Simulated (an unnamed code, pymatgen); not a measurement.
**Powder pattern of Cs3Tl**

Space group P6_3/mmc (no. 194), a = 9.7515 Å, c = 7.1853 Å.

```csv
site,atom,x,y,z
2d,Tl,2/3,1/3,1/4
6h,Cs,0.3634,0.1817,3/4
```

The structure is made up (other elements in a known structure type) and was relaxed with DFT (PBE) in that symmetry; it need not be stable.

Q: Which lines appear with neutrons of λ = 1.1545 Å between 2° and 30°, and how strong are they (all lines; isotropic B of 1.06 Å² (Tl) and 0.95 Å² (Cs))?

```
2θ (°)   d (Å)      I  hkl
 7.839  8.4450    7.2  100
12.110  5.4725    1.7  101
13.599  4.8758    2.9  110
15.715  4.2225   22.7  200
18.247  3.6404  100.0  201
18.492  3.5926   22.7  002
20.112  3.3059    2.1  102
20.838  3.1919    0.5  210
22.827  2.9170    7.3  211
23.025  2.8923    2.0  112
23.666  2.8150    0.6  300
24.358  2.7363   18.6  202
25.446  2.6210    4.0  301
27.394  2.4379   26.5  220
27.999  2.3862    0.5  212
28.535  2.3422    1.5  310
29.017  2.3042    0.3  103
```

The strongest lines are 201 at 18.25°, 220 at 27.39° and 200 at 15.71°. Calculated with pymatgen: kinematic powder neutron diffraction, constant wavelength, bound coherent scattering lengths of natural elements, Lorentz factor 1/(sin² θ cos θ), nuclear scattering alone.

Intensity goes as |F|² × multiplicity × Lorentz factor, with F = Σ b exp(−B s²) × Σ exp 2πi(hx + ky + lz) over the elements, s = sin θ/λ (b in fm):

| hkl | s (Å⁻¹) | Tl: b·T × phase sum | Cs: b·T × phase sum | abs F | m | L | I |
| --- | --- | --- | --- | --- | --- | --- | --- |
| 201 | 0.137 | 8.60 × (-1.73) | 5.32 × (-5.01) | 41.6 | 12 | 40.3 | 100.0 |
| 200 | 0.118 | 8.65 × (-1.00) | 5.35 × (-2.91) | 24.2 | 6 | 54.0 | 22.7 |
| 112 | 0.173 | 8.50 × (-2.00) | 5.27 × (1.84) | 7.3 | 12 | 25.6 | 2.0 |

For 201, |F| is 85 % of what all atoms in phase would give; for 112 it is 15 %.

Run times and hardware (Cs3Tl), all on 4 threads of Arm Neoverse V1, shared host:

| program | run | level | atoms | k-mesh | cutoff | wall time |
| --- | --- | --- | --- | --- | --- | --- |
| pymatgen | neutron powder pattern | – | – | – | – | 1.5 s |
| unnamed code | cell relaxation | PBE | 8 | 3×3×4 | 420 eV | 55 s |

[Logs are printed without paths, hosts, clocks, repeated set-up lines and the standing remarks that a program may print on its own settings, such as how far it seeks lower states.]

[A formula made up here can match a known compound.]
